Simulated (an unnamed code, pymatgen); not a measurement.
# Indexing a powder pattern

A single-phase powder gives the lines below with Mo Kα (mean) X-rays, λ = 0.71073 Å. Its formula is BaCr2H2. Its calculated density is 5.28 g/cm³.

Simulated with pymatgen: kinematic powder X-ray diffraction, neutral independent atoms without anomalous dispersion, Lorentz-polarisation factor of an unpolarised beam without monochromator; no thermal factor. In this Laue class inequivalent planes fall at the same angle; a line is named by one strong member, which may differ between radiations. Listed are lines of intensity 0.1 or more between 1° and 30°.

```tsv
2θ (°)	I
6.934	1.2
12.147	11.5
13.894	26.7
14.000	100.0
18.495	10.3
20.905	0.2
21.120	27.4
22.254	0.7
24.247	21.7
24.434	2.0
25.368	29.4
25.428	18.9
27.997	3.2
28.215	3.3
29.888	0.7
```

Find the lattice, the cell and the symmetry.

A cell with hexagonal axes accounts for every line: 1/d² = 4(h² + hk + k²)/(3a²) + l²/c². Least squares over the listed lines gives 4/(3a²) = 0.088650 and 1/c² = 0.028959 Å⁻².

```
2θ (°)  1/d² obs  hkl  1/d² calc
 6.934   0.02896  001    0.02896
12.147   0.08865  100    0.08865
13.894   0.11584  002    0.11584
14.000   0.11761  101    0.11761
18.495   0.20449  102    0.20449
20.905   0.26063  003    0.26063
21.120   0.26596  110    0.26595
22.254   0.29491  111    0.29491
24.247   0.34928  013    0.34928
24.434   0.35460  200    0.35460
25.368   0.38178  112    0.38179
25.428   0.38356  201    0.38356
27.997   0.46335  004    0.46335
28.215   0.47045  022    0.47044
29.888   0.52659  113    0.52659
```

Cell: a = 3.8782 Å, c = 5.8763 Å; volume 76.5 Å³.

In the true structure no condition holds for general hkl: the lattice is primitive. The space group sets no further condition on zones or rows. Absences alone leave P3, P-3, P312, P321, P3m1, P31m, P-31m, P-3m1, P6, P-6, P6/m, P622, P6mm, P-6m2, P-62m and P6/mmm; intensities must choose among them.

Z = ρV/(1.6605 M) = 5.28 × 76.5/(1.6605 × 243.34) = 1.00, so Z = 1.

The structure behind the pattern is BaCr2H2 in P-3m1 (no. 164):

| site | atom | x | y | z |
| --- | --- | --- | --- | --- |
| 1a | Ba | 0 | 0 | 0 |
| 2d | Cr | 2/3 | 1/3 | 0.5249 |
| 2d | H | 2/3 | 1/3 | 0.8032 |

A made-up structure: cell and coordinates come from a PBE relaxation of a made-up starting structure.

Run times and hardware (BaCr2H2), all on 4 threads of Arm Neoverse V2, shared host:

| program | run | level | atoms | k-mesh | cutoff | wall time |
| --- | --- | --- | --- | --- | --- | --- |
| pymatgen | X-ray powder pattern | – | – | – | – | 1.4 s |
| unnamed code | cell relaxation | PBE, spin-polarised | 5 | 7×7×6 | 420 eV | 44 s |

[Logs are printed without paths, hosts, clocks, repeated set-up lines and the standing remarks that a program may print on its own settings, such as how far it seeks lower states.]

[A formula made up here can match a known compound.]
